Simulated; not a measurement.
## What other settings do to the phonons of Cd2Si (model cell, started as cuprite)

Wanted: the effect of changed and faulty phonon settings on Cd2Si (model cell, started as cuprite).

Main program and level: unnamed code; DFT PBEsol, scalar-relativistic, plane waves, PAW.

The structure was built from a prototype and need not be the compound's stable phase.

## Step 1: The structure

It takes space group Pn-3m (No. 224, cubic). Conventional cell: a = 5.711 Å, b = 5.711 Å, c = 5.711 Å, α = 90.00°, β = 90.00°, γ = 90.00°. Nearest to Si lie 4 Cd at 2.47 Å. Cd has 2 Si at 2.47 Å nearest. Farther neighbours are not listed.

## Step 2: Zone-centre response

The cell comes from relaxations at this level that are not shown. The zone centre is the only wavevector solved here; it holds the modes that light can see, as far as symmetry allows. The response to a homogeneous field gives the Born charges and the dielectric tensor, and its change with displacement the Raman tensors.

Contents of input.yaml:

```yaml
crystal:
  lattice:
    - [5.7113969978, 0.0, 0.0]
    - [0.0, 5.7113969978, 0.0]
    - [0.0, 0.0, 5.7113969978]
  atoms:
    - { symbol: Si, position: [0.0, 0.0, 0.0] }
    - { symbol: Si, position: [0.5, 0.5, 0.5] }
    - { symbol: Cd, position: [0.25, 0.25, 0.25] }
    - { symbol: Cd, position: [0.75, 0.75, 0.25] }
    - { symbol: Cd, position: [0.75, 0.25, 0.75] }
    - { symbol: Cd, position: [0.25, 0.75, 0.75] }
kpoints:
  mp_grid: { grid: [6, 6, 6] }
hamiltonian:
  xc: pbesol
scf:
  occupations: { method: fixed }
output:
  eigenvalues: true
phonons:
  method: dfpt
  dielectric: true
  rigid_motions: translations
  raman: true
```

Command:

```bash
dft run input.yaml --threads 8 --pin off --max-ram 14336MiB --backend cpu --events-out ev --progress --plain --runs-dir out
```

Numbers of over 12 decimals in the logs are rounded to 6 here.

Output:

```text
Engine: dft, aarch64-unknown-linux-gnu
Pseudopotentials: kind: paw
Pseudopotential: Si, paw, valence charge 4, recommended cutoff 420 eV (normal), Si.paw
Pseudopotential: Cd, paw, valence charge 20, recommended cutoff 420 eV (normal), Cd.paw
Functional definition: PBEsol
  exchange = pbesol_x
  correlation = pbesol_c
Crystal: 6 atoms, lattice volume = 186.306 Å³
Basis set: ecut = 420 eV, 3743 PW (Γ), exchange–correlation on 80×80×80 points (8 copies of the dense FFT grid, shifted against one another)
Bands: 53, of which v1, the nominal top of the filled ones, is band 44 counted from 1 (43 counted from 0)
Symmetry: 48 space group operations
k-points: 68 of 216 (irreducible under 2 space group operations, time reversal used)
Non-local potential: Si, projectors of the file, l = 0: 2, l = 1: 2, l = 2: 2
Non-local potential: Cd, projectors of the file, l = 0: 3, l = 1: 2, l = 2: 2, l = 3: 1
PAW form: soft (Blöchl's): semilocal exchange-correlation on the pseudo side does not see the compensation charge
PAW frozen core: Si, regenerated for the run's functional, and the local potential with it (the file was generated under x = pbe(κ = 0.804, μ = 0.219515), c = pbe(β = 0.066725))
PAW frozen core: Cd, regenerated for the run's functional, and the local potential with it (the file was generated under x = pbe(κ = 0.804, μ = 0.219515), c = pbe(β = 0.066725))
PAW one-centre angular grid: Si, 110 points (default); XC on 64 Gauss nodes
PAW one-centre angular grid: Cd, 590 points (default); XC on 64 Gauss nodes
Initial density: superposition of atomic densities (neutral atoms: chi_scale 0, normalization atom), corrected by the library's trained network
Initial wavefunctions: pseudopotential atomic-orbital guess
Functional: x = pbesol(κ = 0.804, μ = 0.123457), c = pbesol(β = 0.046)
SCF iter   1: F=—  HF=-33976.614127 eV  |F-HF|=—  |Δ(HF+E_count)|=         —  Δρ=4.26e-3  dr2=4.26e-2  ethr=1.77e-3  ⟨swp⟩=4.2  Hψ=10896  notcnv=0  defer=442
preconditioner: auto → Resta (q_TF=auto, 2.408 Å⁻¹)  ε∞=5.0  [insulator: Δε(μ)=0.595 eV  Ē_g=10.217 eV  n_scr=32 (ndim 8)  ℏωp=20.4 eV  f_vac=0.094  ε∞_Penn≈5.0]
SCF iter   2: F=—  HF=-33976.605963 eV  |F-HF|=—  |Δ(HF+E_count)|=   8.16e-3  Δρ=1.23e-3  dr2=5.04e-3  ethr=4.85e-5  ⟨swp⟩=2.3  Hψ=6165  notcnv=0  defer=461
SCF iter   3: F=—  HF=-33976.605208 eV  |F-HF|=—  |Δ(HF+E_count)|=   7.54e-4  Δρ=6.23e-4  dr2=1.25e-3  ethr=5.72e-6  ⟨swp⟩=2.8  Hψ=5404  notcnv=0  defer=468
SCF iter   4: F=—  HF=-33976.605297 eV  |F-HF|=—  |Δ(HF+E_count)|=   8.88e-5  Δρ=1.45e-4  dr2=4.68e-5  ethr=1.42e-6  ⟨swp⟩=2.0  Hψ=5221  notcnv=0  defer=468
SCF iter   5: F=—  HF=-33976.605334 eV  |F-HF|=—  |Δ(HF+E_count)|=   3.70e-5  Δρ=3.52e-5  dr2=2.22e-6  ethr=5.32e-8  ⟨swp⟩=2.0  Hψ=5304  notcnv=0  defer=253
SCF iter   6: F=—  HF=-33976.605335 eV  |F-HF|=—  |Δ(HF+E_count)|=   3.23e-7  Δρ=5.24e-6  dr2=7.18e-8  ethr=2.52e-9  ⟨swp⟩=2.1  Hψ=5240  notcnv=0  defer=222
SCF iter   7: F=—  HF=-33976.605335 eV  |F-HF|=—  |Δ(HF+E_count)|=   1.09e-7  Δρ=1.81e-6  dr2=8.14e-9  ethr=8.16e-11  ⟨swp⟩=2.0  Hψ=4126  notcnv=0  defer=222
SCF iter   8: F=—  HF=-33976.605335 eV  |F-HF|=—  |Δ(HF+E_count)|=   8.31e-9  Δρ=4.34e-7  dr2=3.41e-10  ethr=9.25e-12  ⟨swp⟩=2.1  Hψ=5204  notcnv=0  defer=222
SCF iter   9: F=-33976.605335 eV  HF=-33976.605335 eV  |F-HF|=1.46e-11  |Δ(HF+E_count)|=  1.46e-10  Δρ=1.00e-7  dr2=1.63e-11  ethr=1.00e-12  ⟨swp⟩=14.1  Hψ=20476  notcnv=0
SCF 1 converged in 9 iterations: F = -33976.605335 eV  dr2 = 1.63e-11
  greatest PAW one-centre occupation: 1.000 electrons in one spin orbital (limit 2), on the Cd atom at site 5 (counted from 0), in its partial waves of l = 0
DFPT response loops at Γ: preconditioner auto → Resta (q_TF=auto, 2.408 Å⁻¹)  ε∞=10.1 (no band partly filled); β = 1.00, the filter's whole step (`scf.mixing.beta` (0.50) is not read by the response loops at its default; to damp them type it under 1.00, their step now; it binds the ground state too); Broyden in place of MSR1
── the response to a field inside a basis, on 8×8×8 k-points: an SCF that follows is theirs, and a resumed run solves both again ──
Bands: 45, of which v1, the nominal top of the filled ones, is band 44 counted from 1 (43 counted from 0)
k-points: 20
Initial density: handed on by an earlier stage of this run
Initial wavefunctions: pseudopotential atomic-orbital guess (no wavefunctions were taken with the density)
Eigensolver: Dense (20 Hₖ)
SCF iter   1: F=—  HF=-33976.486053 eV  |F-HF|=—  |Δ(HF+E_count)|=         —  Δρ=2.16e-4  dr2=4.33e-5  ethr=1.00e-1
preconditioner: auto → Resta (q_TF=auto, 2.408 Å⁻¹)  ε∞=7.1  [insulator: Δε(μ)=0.665 eV  Ē_g=8.211 eV  n_scr=32 (ndim 8)  ℏωp=20.4 eV  f_vac=0.057  ε∞_Penn≈7.1]
SCF iter   2: F=—  HF=-33976.486043 eV  |F-HF|=—  |Δ(HF+E_count)|=   9.84e-6  Δρ=1.04e-4  dr2=1.08e-5  ethr=4.92e-8
SCF iter   3: F=—  HF=-33976.486042 eV  |F-HF|=—  |Δ(HF+E_count)|=   8.33e-7  Δρ=2.71e-5  dr2=1.34e-6  ethr=1.23e-8
SCF iter   4: F=—  HF=-33976.486042 eV  |F-HF|=—  |Δ(HF+E_count)|=   1.21e-7  Δρ=5.92e-6  dr2=1.54e-7  ethr=1.53e-9
SCF iter   5: F=—  HF=-33976.486042 eV  |F-HF|=—  |Δ(HF+E_count)|=   1.24e-8  Δρ=1.83e-6  dr2=7.24e-9  ethr=1.75e-10
SCF iter   6: F=-33976.486042 eV  HF=-33976.486042 eV  |F-HF|=8.73e-11  |Δ(HF+E_count)|=   5.69e-9  Δρ=2.22e-7  dr2=6.31e-11  ethr=8.23e-12
SCF 1 converged in 6 iterations: F = -33976.486042 eV  dr2 = 6.31e-11
DFPT response loops at Γ: preconditioner auto → Resta (q_TF=auto, 2.408 Å⁻¹)  ε∞=9.5 (no band partly filled); β = 1.00, the filter's whole step (`scf.mixing.beta` (0.50) is not read by the response loops at its default; to damp them type it under 1.00, their step now; it binds the ground state too); Broyden in place of MSR1
DFPT response loops at Γ: mixed as the last ones told, above
WARN: field response: ε∞ stands inside a basis, on 8×8×8 points; the force constants stand on the 6×6×6 k-mesh, whose period is 10.91 times the interband length at k = (0.0000, 0.0000, 0.0000), direct gap 0.761 eV, under 14: take them and everything formed from them as unconverged, and compare with a denser kpoints.mp_grid
SCF converged after 9 iterations
Free energy (F): -33976.605335 eV
Harris-Foulkes:  -33976.605335 eV  (|F-HF|=1.46e-11)
Internal energy: -33976.605335 eV  (E = F + TS)
E sigma→0 (E₀):  -33976.605335 eV
Fermi energy:    5.977092 eV
--- Per-component energies (eV) ---
  E_band       = -2167.256892
  E_kinetic    = 2096.850464
  E_local      = -16058.668087  (includes V_loc(G=0)·N_el)
  E_nonlocal   = 191.238938
  E_hartree    = 7366.344273
  E_xc         = -808.410672
  E_vxc        = -973.937223  (∫ρ·V_xc dr)
  E_paw        = -17047.561376  (= ΣΔE_a)
  E_vpaw       = -2155.429101  (= ΣTr[D̂ρ^β])
  E_aug_tail   = 0.000059  (compensation charges beyond the density's cutoff)
  E_ewald      = -9717.829893
  E_core_change = 1.430960  (= ΣΔE_core)
  E_smearing   = -0.000000  (= −TS)
  E_closure    = 0.000000  (closes the sum)
  Σ components = -33976.605335   (vs F -33976.605335, Δ=0.00e0)
--- Band table (eV; the first three rows and the last of 68) ---
  k-point 0: bands = [... 40 lower, 3.8665, 5.8073, 5.8073, 5.8073, 6.5685, 6.5685, 7.5163, 10.8078, ... 5 higher]
  k-point 1: bands = [... 40 lower, 3.8970, 5.2099, 5.7885, 5.7885, 6.7274, 7.1768, 8.1833, 10.0430, ... 5 higher]
  k-point 2: bands = [... 40 lower, 3.9643, 4.3178, 5.7320, 5.7320, 7.1937, 8.5009, 8.9238, 9.2709, ... 5 higher]
  k-point 67: bands = [... 40 lower, 3.1147, 4.3102, 4.3102, 4.3102, 9.1880, 9.1880, 9.1880, 10.9401, ... 5 higher]
--- Phonons (Γ-DFPT): 2 representative perturbations + reference, on 68 of 216 k-points (Σ response iterations 7) ---
  k mesh reduced under 2 symmetry operations, with k and −k counted as one. Each operation leaves every solved perturbation unchanged. A smaller set is not considered because the run solves the response to a homogeneous field
  ASR residual: 3.863e-5 → 0.000e0 eV/Å²; symmetrization residual: 1.446e-5 eV/Å²
  ASR residual per site (eV/Å²): 9.50e-6 9.50e-6 3.86e-5 3.86e-5 3.86e-5 3.86e-5
  Γ frequencies (cm⁻¹): 0.00 0.00 0.00 12.80 12.80 12.80 61.49 61.49 61.49 76.26 76.26 186.70 290.82 290.82 290.82 352.32 352.32 352.32
  ε∞ (high-frequency dielectric tensor):
       13.228321     0.000000     0.000000
        0.000000    13.228321     0.000000
        0.000000     0.000000    13.228321
  ε⁰ (static dielectric tensor: ions relaxed, cell fixed):
       13.954671    -0.000000    -0.000000
       -0.000000    13.954671     0.000000
       -0.000000     0.000000    13.954671
  ε⁰ − ε∞ (ionic part):
        0.726350    -0.000000    -0.000000
       -0.000000     0.726350     0.000000
       -0.000000     0.000000     0.726350
  softest optical mode at Γ: 12.80 cm⁻¹; the repairs (sum rule, projections) moved no ω² at Γ by more than (1.64 cm⁻¹)²
  Born effective charges Z* (e; rows j = field, columns β = displacement):
    site 0:
        -1.61345   -0.00000   -0.00000
        -0.00000   -1.61345   -0.00000
        -0.00000    0.00000   -1.61345
    site 1:
        -1.61345   -0.00000    0.00000
        -0.00000   -1.61345   -0.00000
        -0.00000    0.00000   -1.61345
    site 2:
         0.80672    0.91209    0.91209
         0.91209    0.80672    0.91209
         0.91209    0.91209    0.80672
    site 3:
         0.80672    0.91209   -0.91209
         0.91209    0.80672   -0.91209
        -0.91209   -0.91209    0.80672
    site 4:
         0.80672   -0.91209    0.91209
        -0.91209    0.80672   -0.91209
         0.91209   -0.91209    0.80672
    site 5:
         0.80672   -0.91209   -0.91209
        -0.91209    0.80672    0.91209
        -0.91209    0.91209    0.80672
  Z* charge neutrality: 2.184e-3 e pre-enforcement
  solved inside a basis spanned on kpoints, on 8×8×8 k-points transformed towards the longest dipole: ε∞ is read to err by 6.0e-2, Z* by 2.3e-2 e (field_mesh: kpoints solves on kpoints); Z* is corrected for what the basis lacks
  Raman tensors (in the event stream and the table raman_tensors.tsv): an entry may err by 3.3e-1 Å², one of the second-order susceptibility by 1.6e-17 pm/V (basis, points and sum rule); their sum over the sites missed zero by 4.737e-15 Å² ahead of its enforcement
  optical modes at Γ without the LO–TO term, one row a degenerate level:
      ω (cm⁻¹)  modes    IR ((D/Å)²/amu)  static Raman (Å⁴/amu)  depolarisation
         12.80      3             0.0000                 0.0000               —
         61.49      3             0.1601                 0.0000               —
         76.26      2             0.0000                 0.0000               —
        186.70      1             0.0000                 0.0000               —
        290.82      3             0.0000              3806.0256           0.750
        352.32      3            18.3709                 0.0000               —
  optical modes at Γ + LO–TO along q̂ = [1.0000, 0.0000, 0.0000]:
      ω (cm⁻¹)  modes    IR ((D/Å)²/amu)  static Raman (Å⁴/amu)  depolarisation
         12.80      3             0.0000                 0.0000               —
         61.49      2             0.1067                 0.0000               —
         61.85      1             0.0490                 0.0000               —
         76.26      2             0.0000                 0.0000               —
        186.70      1             0.0000                 0.0000               —
        290.82      3             0.0000              3806.0256           0.750
        352.32      2            12.2473                 0.0000               —
        359.76      1             6.1281                 0.0000               —
  optical modes at Γ + LO–TO along q̂ = [0.0000, 1.0000, 0.0000]:
      ω (cm⁻¹)  modes    IR ((D/Å)²/amu)  static Raman (Å⁴/amu)  depolarisation
         12.80      3             0.0000                 0.0000               —
         61.49      2             0.1067                 0.0000               —
         61.85      1             0.0490                 0.0000               —
         76.26      2             0.0000                 0.0000               —
        186.70      1             0.0000                 0.0000               —
        290.82      3             0.0000              3806.0256           0.750
        352.32      2            12.2473                 0.0000               —
        359.76      1             6.1281                 0.0000               —
  optical modes at Γ + LO–TO along q̂ = [0.0000, 0.0000, 1.0000]:
      ω (cm⁻¹)  modes    IR ((D/Å)²/amu)  static Raman (Å⁴/amu)  depolarisation
         12.80      3             0.0000                 0.0000               —
         61.49      2             0.1067                 0.0000               —
         61.85      1             0.0490                 0.0000               —
         76.26      2             0.0000                 0.0000               —
        186.70      1             0.0000                 0.0000               —
        290.82      3             0.0000              3806.0256           0.750
        352.32      2            12.2473                 0.0000               —
        359.76      1             6.1281                 0.0000               —
```

Elapsed: 4.2 min, on 8 threads of Arm Neoverse V1, shared host; peak memory 2.8 GiB.

In the SCF lines HF is the Harris–Foulkes energy and dr2 the Hartree energy of the density residual, in eV; the loop may stop once dr2 is under the threshold and the program's other checks hold. Hψ counts applications of the Hamiltonian.

Numbers from this step:

- gap on the k-mesh: 0.5914 eV
- volume per atom: 31.05 Å³
- sum-rule residual before enforcement: 3.86e-5 eV/Å²
- miss of the charge sum rule: 0.002184 e
- estimated error of the dielectric tensor: 0.05999
- estimated error of the Born charges: 0.02327 e
- point group: m-3m
- highest optical mode at the zone centre (no LO-TO term): 352.3 cm⁻¹
- lowest optical zone-centre mode: 12.8 cm⁻¹
- mean high-frequency dielectric constant: 13.23
- largest Born charge (third of the trace): -1.613 e
- mean static dielectric constant: 13.95
- top of the zone-centre spectrum with the field: 359.8 cm⁻¹

Without the LO-TO term. Patterns of degenerate modes are one choice out of their space. Modes at Γ, with each element's share of the kinetic energy:

| mode | frequency (cm⁻¹) | symmetry | Si % | Cd % |
| --- | --- | --- | --- | --- |
| 1 | 0.0 | acoustic | 11 | 89 |
| 2 | 0.0 | acoustic | 11 | 89 |
| 3 | 0.0 | acoustic | 11 | 89 |
| 4 | 12.8 | T2u | 0 | 100 |
| 5 | 12.8 | T2u | 0 | 100 |
| 6 | 12.8 | T2u | 0 | 100 |
| 7 | 61.5 | T1u | 13 | 87 |
| 8 | 61.5 | T1u | 13 | 87 |
| 9 | 61.5 | T1u | 13 | 87 |
| 10 | 76.3 | Eu | 0 | 100 |
| 11 | 76.3 | Eu | 0 | 100 |
| 12 | 186.7 | A2u | 0 | 100 |
| 13 | 290.8 | T2g | 100 | 0 |
| 14 | 290.8 | T2g | 100 | 0 |
| 15 | 290.8 | T2g | 100 | 0 |
| 16 | 352.3 | T1u | 76 | 24 |
| 17 | 352.3 | T1u | 76 | 24 |
| 18 | 352.3 | T1u | 76 | 24 |

Displacements in mode 6 (12.8 cm⁻¹), the largest set to 1:
```
Si1  0.00  0.00  0.00
Si2  0.00  0.00  0.00
Cd3  0.65  0.35 -1.00
Cd4  0.02  0.98  1.00
Cd5 -0.02 -0.35 -0.33
Cd6 -0.65 -0.98  0.33
```

Displacements in mode 18 (352.3 cm⁻¹), the largest set to 1:
```
Si1  0.00  0.14  1.00
Si2  0.00  0.14  1.00
Cd3 -0.13 -0.13 -0.14
Cd4  0.10  0.09 -0.11
Cd5 -0.10  0.09 -0.11
Cd6  0.13 -0.13 -0.14
```

Before it was imposed, the acoustic sum rule was missed by 3.9e-5 eV/Å² and the charge sum rule by 0.0022 e. Small misses are needed for a sound result but don't prove that mesh and cutoff are converged. The lowest optical mode is real, 12.8 cm⁻¹.

The log warns of the k mesh: “the force constants stand on the 6×6×6 k-mesh, whose period is 10.91 times the interband length at k = (0.0000, 0.0000, 0.0000), direct gap 0.761 eV, under 14: take them and everything formed from them as unconverged”.

## Step 3: Test: looser force threshold

The change under test: looser force threshold. Small displacements give small forces, which a loose threshold can swamp. Against the base run the input also has finite displacements, to which this key belongs, in place of linear response, in the unit cell, no field response, no Raman tensors and a cap on SCF iterations.

input.yaml, as its differences from that of step 2:

```diff
@@ -18,2 +18,3 @@
   occupations: { method: fixed }
+  max_iter: 60
 output:
@@ -21,5 +22,5 @@
 phonons:
-  method: dfpt
-  dielectric: true
-  rigid_motions: translations
-  raman: true
+  method: fd
+  supercell: [1, 1, 1]
+  dr2_threshold: 0.0001
+  amplitude: 0.002
```

Output:

```text
Warning: phonons.dr2_threshold = 1e-4 eV is looser than this run's default, which is 1e-7 eV or tighter. The error in the forces grows as the threshold's square root, so leave the key out unless less accurate forces are enough
[...]
Crystal: 6 atoms, lattice volume = 186.306 Å³
Basis set: ecut = 420 eV, 3743 PW (Γ), exchange–correlation on 80×80×80 points (8 copies of the dense FFT grid, shifted against one another)
Bands: 53, of which v1, the nominal top of the filled ones, is band 44 counted from 1 (43 counted from 0)
Symmetry: 48 space group operations
k-points: 20 of 216
[...]
SCF iter   1: F=—  HF=-33976.614108 eV  |F-HF|=—  |Δ(HF+E_count)|=         —  Δρ=4.26e-3  dr2=4.27e-2  ethr=1.77e-3  ⟨swp⟩=4.3  Hψ=3212  notcnv=0  defer=128
[...]
SCF iter   6: F=-33976.605335 eV  HF=-33976.605335 eV  |F-HF|=1.04e-7  |Δ(HF+E_count)|=   2.74e-6  Δρ=5.25e-6  dr2=7.24e-8  ethr=2.52e-9  ⟨swp⟩=11.2  Hψ=5558  notcnv=0
SCF 1 converged in 6 iterations: F = -33976.605335 eV  dr2 = 7.24e-8
[...]
Symmetry: 4 space group operations
k-points: 52 of 216 (time reversal used)
[...]
iter 1 solved again at ethr=4.36e-9 eV; its pass at ethr=3.10e-3 eV (dr2=3.83e-6 eV) is discarded
[...]
SCF iter   2: F=-33976.605316 eV  HF=-33976.605316 eV  |F-HF|=7.38e-7  |Δ(HF+E_count)|=   5.90e-5  Δρ=2.30e-5  dr2=1.44e-6  ethr=4.36e-9  ⟨swp⟩=5.0  Hψ=9295  notcnv=0
SCF 2 converged in 2 iterations: F = -33976.605316 eV  dr2 = 1.44e-6
[...]
Symmetry: 2 space group operations
k-points: 68 of 216 (time reversal used)
[...]
SCF iter   2: F=-33976.605324 eV  HF=-33976.605324 eV  |F-HF|=1.44e-7  |Δ(HF+E_count)|=   5.98e-5  Δρ=2.00e-5  dr2=5.91e-7  ethr=2.05e-9  ⟨swp⟩=4.6  Hψ=11868  notcnv=0
SCF 3 converged in 2 iterations: F = -33976.605324 eV  dr2 = 5.91e-7
[...]
SCF converged after 6 iterations
Free energy (F): -33976.605335 eV
[...]
Internal energy: -33976.605335 eV  (E = F + TS)
E sigma→0 (E₀):  -33976.605335 eV
Fermi energy:    5.977052 eV
[...]
--- Band table (eV; the first three rows and the last of 20) ---
  k-point 0: bands = [... 40 lower, 3.8665, 5.8073, 5.8073, 5.8073, 6.5684, 6.5684, 7.5163, 10.8078, ... 5 higher]
  k-point 1: bands = [... 40 lower, 3.8970, 5.2099, 5.7885, 5.7885, 6.7273, 7.1768, 8.1832, 10.0430, ... 5 higher]
  k-point 2: bands = [... 40 lower, 3.9643, 4.3178, 5.7320, 5.7320, 7.1937, 8.5009, 8.9237, 9.2708, ... 5 higher]
  k-point 19: bands = [... 40 lower, 3.1147, 4.3102, 4.3102, 4.3102, 9.1880, 9.1880, 9.1880, 10.9401, ... 5 higher]
--- Phonons: 2 displaced members + reference (amplitude 0.002 Å, Σ member SCF iterations 4) ---
  symmetry images taken by strict's conditions (phonons.symmetry_images: auto; settled by no image being taken that strict refuses)
  ASR residual: 4.307e-1 → 0.000e0 eV/Å²; symmetrization residual: 1.271e-2 eV/Å²
  largest component of a force at the reference: 1.4e-17 eV/Å
  ASR residual per site (eV/Å²): 4.31e-1 4.31e-1 3.82e-2 3.82e-2 3.82e-2 3.82e-2
[...]
density of states and harmonic sums: on the 11×11×11 q-mesh, interpolated from the force constants of a 1×1×1 supercell (no non-analytic term)
  largest difference from the sums on the solved wave vectors: F 6.38e-1 eV, S 8.66e-4 and C_V 2.29e-4 eV/K
  zero-point energy: 0.160751 eV/cell   skipped modes (ω ≤ 0): 30, of them read as no rigid motion or as one in doubt: 27 (3.486e-1 modes/cell left out, lowest -14.53 cm⁻¹)   left out of the sums: 1.95e-2 of the cell's modes: C_V's classical limit lies that fraction below 3 k_B per atom; for a crystal, a wire or a layer, F and S can be off by more, and a phonons.interpolated_qmesh denser along its periods is the remedy for the sampling
```

Elapsed: 8.1 s, on 8 threads; peak memory 0.96 GiB.

The run finished. A setting was moved off its sound value on purpose, so it serves as a test and not as the result.

The fault put into the input: a force threshold too loose for the displacement.

(Part 1 of 2 ends here.)

[Logs are printed without paths, hosts, clocks, repeated set-up lines and the standing remarks that a program may print on its own settings, such as how far it seeks lower states.]

[Hosts, paths, dates, database ids (printed as entryN), source tags and the programs' standing remarks are cut or masked in the printed files.]
